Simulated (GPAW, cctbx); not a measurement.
## Bonding in Si2Ni as X-rays see it

Aim: compute the bonding part of the density of Si2Ni, find which reflections carry it, and see how it biases an ordinary refinement.

The structure was built from the fluorite structure type, with a starting volume within about 10 % of a database entry's, and then relaxed; it need not be the stable form. All numbers below are calculated.

### 1. Find the equilibrium geometry

The density hangs on the geometry, so cell and atoms are relaxed first, with the symmetry held. The cutoff is set higher than for the density because stress converges slowly with plane waves.

Settings: GPAW 26.7.0, PBE, 570 eV, 6×6×6 k-points, Fermi–Dirac width 0.1 eV, spin-polarised, BFGS to 0.03 eV/Å.

```text
cell
1.0
     0.000000000    2.644259296    2.644259296
     2.644259296    0.000000000    2.644259296
     2.644259296    2.644259296    0.000000000
Ni Si
1 2
Direct
0.000000000 0.000000000 0.000000000
0.250000000 0.250000000 0.250000000
0.750000000 0.750000000 0.750000000
```

```console
$ OMP_NUM_THREADS=1 mpirun -n 4 gpaw python run.py > gpaw.log
```

```text
BFGS:    0      -18.952922        1.381597
BFGS:    1      -19.025940        1.081552
BFGS:    2      -19.148129        0.084040
BFGS:    3      -19.149011        0.007505
cell  3.8623 3.8623 3.8623  60.00 60.00 60.00
volume 40.739 A^3, largest force 0.000 eV/A, largest stress 0.09 GPa
```

After 3 steps the volume has changed by +10.2 % and the energy by -0.196 eV; the largest stress left is 0.09 GPa. It took 26 s on 4 cores of Arm Neoverse V1 (shared host), peak memory 0.95 GiB.

Relaxed structure: Fm-3m (no. 225), a = 5.4621 Å, b = 5.4621 Å, c = 5.4621 Å, α = 90.00°, β = 90.00°, γ = 90.00°.

| atom | mult. | x | y | z |
| --- | --- | --- | --- | --- |
| Ni1 | 4 | 0 | 0 | 0 |
| Si1 | 8 | 1/4 | 3/4 | 3/4 |

### 2. Density and charge transfer

X-rays see the whole electron density, so the PAW density is rebuilt with its core regions. Subtracting spherical free atoms from the same code cancels the cores and leaves the deformation density Δρ, the part due to bonding.

Settings: PBE, 450 eV, 7×7×7 k-points, Fermi–Dirac width 0.1 eV, spin-polarised; primitive cell of 3 atoms.

```console
$ OMP_NUM_THREADS=1 mpirun -n 4 gpaw python run.py > gpaw.log
```

```text
|iter:   1|       0s |  -19.366801 | +0.60 |       |  +1.5022|
|iter:   2|       0s |  -19.116855 | -1.43 | -0.86 |  +1.4349|
|iter:   3|       1s |  -19.026525 | -2.23 | -0.91 |  +0.9538|
...
|iter:   9|       3s |  -19.135939c| -6.52 | -3.56 |  +0.0006|
|iter:  10|       3s |  -19.135940c| -6.96 | -3.92 |  +0.0002|
|iter:  11|       4s |  -19.135940c| -8.06c| -4.53c|  +0.0000|
```

```text
grid (40, 40, 40)  electrons 56.000  moved by bonding 0.699 e
deformation density beyond 0.5 A of the nuclei: max 0.203, min -0.105 e/A^3
atom        x       y       z   Voronoi charge  moment
Ni1    0.0000  0.0000  0.0000     -0.314      -0.00
Si2    0.2500  0.2500  0.2500      0.157       0.00
Si3    0.7500  0.7500  0.7500      0.157       0.00
mean inner potential of superposed free atoms 20.959 V
total magnetic moment 0.000 muB
```

Deformation density in a plane through the shortest contact of the Ni atom at the origin, in 0.01 e/Å³ (clipped at ±99); x from -1.6 to 4.0 Å, y from 2.4 down to -2.4 Å:

```text
  2  -4   .   .  -9  -6  -4  -4  -4  -4  -4  -4  -6  -9   .   .
  2  -4   .   .  -8  -6  -4  -4  -4  -4  -4  -4  -5  -8   .   .
  2  -3  -3   0   1   0  -2  -3  -3  -4  -4  -2  -1  -1  -4  -9
  4   3   4   7   7   3   0  -1  -2  -4  -5  -2   2   4   0  -5
  3   5   6   4   2   1   1   2   0  -5  -9  -6   0   2   0  -3
  1   6   3   2   .  29   2   5   4  -4  -7   .  -6  -5  -3  -3
  2   8   3 -11   .   .  -1   6   6  -1   .   .  -7  -9  -5  -4
  0   5   3   8   .  -7   1   6   5  -2  -5   .  -5  -4  -3  -3
 -3   1   2   1   1   2   5   6   4   1  -1   2   5   3   0  -1
 -4  -2   0   1   4   7   6   3   3   4   5   7   7   4   2   1
 -4  -3  -2  -1   0   1  -1  -4  -2   4   6   3   0   4   3   2
 -4  -4  -4  -4  -7  -8   .   .  -3   5   6   1   .   .   7   2
 -4  -4  -4  -5  -8  -8   .   .  -3   5   6   1   .   .  -4   2
```

Atoms in or within 0.15 Å of the plane: Ni (3.1, -2.2), Ni (0.0, 0.0), Si (2.4, 0.0), Si (-0.8, 2.2), Si (3.9, 2.2), Si (0.8, -2.2) Å. Dots mark points within about 0.45 Å of a nucleus; large values next to them are atomic features.

Ni gains most (-0.31 e) and Si loses most (+0.16 e), as electronegativity suggests. Such charges fall far short of formal ones, since overlapping free atoms already put density on their neighbours. Along the shortest contact from the Ni atom at the map's origin, Ni–Si at 2.37 Å, Δρ is +0.08 e/Å³ at the midpoint: a modest build-up. At the midpoints of other shortest contacts it is +0.04 (Si–Si, 2.73 Å) e/Å³. Point values carry grid noise of about 0.01 e/Å³. The moments given at the start die out. The run needed 11 iterations, 8.3 s.

### 3. Structure factors

The Fourier components of Δρ, added to those of the free atoms, give the static X-ray structure factors; the Mott–Bethe relation turns them into the Fourier components V of the potential that fast electrons feel.

```text
static structure factors of the conventional cell: F in electrons, V (Mott-Bethe) in volts
   h  k  l      d  |F| table  |F| free   |F| DFT   change   |V| free  |V| DFT  change %
   1  1  1  3.1535    94.601    94.517    95.791    1.274     4.890    4.534     -7.3
   0  2  0  2.7311    10.945    10.531    10.979    0.448     2.209    2.303      4.3
   0  2  2  1.9311   150.258   149.773   148.987   -0.786     7.786    7.868      1.1
   1  3  1  1.6469    74.317    73.873    73.297   -0.575     2.909    2.953      1.5
   2  2  2  1.5768     8.213     7.890     8.212    0.322     0.552    0.574      4.1
   0  4  0  1.3655   126.590   126.180   126.237    0.058     5.130    5.127     -0.1
   1  3  3  1.2531    62.393    62.210    62.468    0.259     2.199    2.188     -0.5
   0  4  2  1.2214     4.309     4.310     4.154   -0.157     0.181    0.174     -3.6
   2  4  2  1.1149   110.818   110.573   110.689    0.116     3.966    3.962     -0.1
   3  3  3  1.0512    54.182    54.135    53.895   -0.240     1.798    1.806      0.4
   1  5  1  1.0512    54.182    54.135    54.179    0.044     1.798    1.797     -0.1
   0  4  4  0.9656    98.794    98.662    98.743    0.081     3.287    3.285     -0.1
   1  5  3  0.9233    48.185    48.213    48.139   -0.074     1.529    1.531      0.1
   2  4  4  0.9104     1.347     1.506     1.318   -0.188     0.035    0.031    -12.5
```

The largest X-ray change is +1.27 e on 111, 1.3 % of |F|. For electrons V goes as (Z − F)/g², so a change of F counts against Z − F, which is small at low angle and wherever the atoms' terms cancel: |V| of 111 moves by -7.3 % (4.89 to 4.53 V) against +1.3 % in |F|. The last three rows change by 0.19 e or less, against 1.27 e at the top: the effect is concentrated at low angle. The tabulated Hartree–Fock atoms differ from the free DFT atoms by up to 0.49 e, so the choice of reference atom matters too.

### 4. Which functional?

The same geometry is run with other functionals, to see whether the bonding signal is larger than the spread between approximations. Free atoms are LDA for LDA and PBE otherwise; meta-GGAs and hybrids keep PBE cores. Any other changed setting is in the row's label.

| run | ΔF 111 (e) | ΔF 022 (e) | ΔF 131 (e) | q(Ni) (e) | moved (e) | time |
| --- | --- | --- | --- | --- | --- | --- |
| PBE | +1.274 | -0.786 | -0.575 | -0.314 | 0.699 | 8.3 s |
| LDA | +1.302 | -0.751 | -0.579 | -0.324 | 0.697 | 7.4 s |
| RPBE | +1.268 | -0.820 | -0.557 | -0.313 | 0.704 | 8.4 s |
| r2SCAN | +1.381 | -0.875 | -0.593 | -0.344 | 0.763 | 16 s |
| PBE 300 eV | +1.261 | -0.797 | -0.580 | -0.313 | 0.698 | 6.4 s |
| PBE 650 eV | +1.274 | -0.785 | -0.575 | -0.315 | 0.697 | 13 s |
| PBE 3×3×3 | +1.275 | -0.862 | -0.622 | -0.303 | 0.712 | 6.1 s |
| PBE 150 eV (unsound) | +1.373 | -0.842 | -0.804 | -0.429 | 0.773 | 5.2 s |

At the base's settings ΔF(111) spans +1.268 to +1.381 e, a spread of 9 % of the PBE value; over the three listed reflections the spread is at most 16 %, so sign and size hold across the functionals. The run marked unsound (cutoff far too low) misses ΔF(111) by 0.099 e. Times are from shared hosts.

### 5. What a spherical-atom refinement makes of it

Routine crystallography fits spherical atoms. To see the bias, intensities are simulated from tabulated atoms plus the DFT change ΔF, so that bonding alone can misfit (1892 reflections of the full sphere, merged to the counts below, to 0.45 Å, 1.5 % proportional noise plus counting noise, assumed isotropic U as listed, Δρ smeared by the mean U) and refined with cctbx over different ranges.

```csv
range,data,R1,GooF,U Ni1 (true 0.0073),U Si1 (true 0.0092),largest shift (Å),"Δρ max, min (e/Å³)"
all data,73,0.0045,1.51,0.0073,0.0092,0.0000,"0.22, -0.14"
"low resolution, d > 0.84",16,0.0046,1.94,0.0072,0.0090,0.0000,"0.07, -0.10"
"high order, d < 0.75",51,0.0040,1.38,0.0073,0.0092,0.0000,"0.19, -0.09"
"occupancies free, d > 0.7",25,0.0043,1.82,0.0073,0.0091,0.0000,"0.09, -0.10"
```

With all data GooF is 1.51, so the misfit of spherical atoms stands above the noise; the top residual peak lies 0.49 Å from Ni and 2.12 Å from Si. No U is off by more than 3 s.u. at low resolution. Symmetry fixes every coordinate, so the shifts are zero by construction. With Ni1 held at 1 and the scale free, the other occupancies refine to Si1 0.998(0.002), within three s.u. of full.

### 6. Answer

Bonding moves 0.70 e in the primitive cell of Si2Ni and changes the structure factors of the conventional cell in the table above by at most 1.27 e (111, 1.3 %), and among reflections above 2 % of the strongest by up to 4.3 % (020). The shortest bond, Ni–Si, has Δρ = +0.08 e/Å³ at its midpoint. At the base's settings ΔF(111) spans +1.268 to +1.381 e, a spread of 9 % of the PBE value; over the three listed reflections the spread is at most 16 %, so sign and size hold across the functionals. With all data GooF is 1.51, so the misfit of spherical atoms stands above the noise. Limits: static density, frozen cores, no spin–orbit coupling.

[Outputs are excerpts: Python notices, other lines and further rows are left out; steps that failed or that the build refused (PBEsol, TPSS) are not shown.]

[Logs are printed without paths, hosts, clocks, repeated set-up lines and the standing remarks that a program may print on its own settings, such as how far it seeks lower states.]
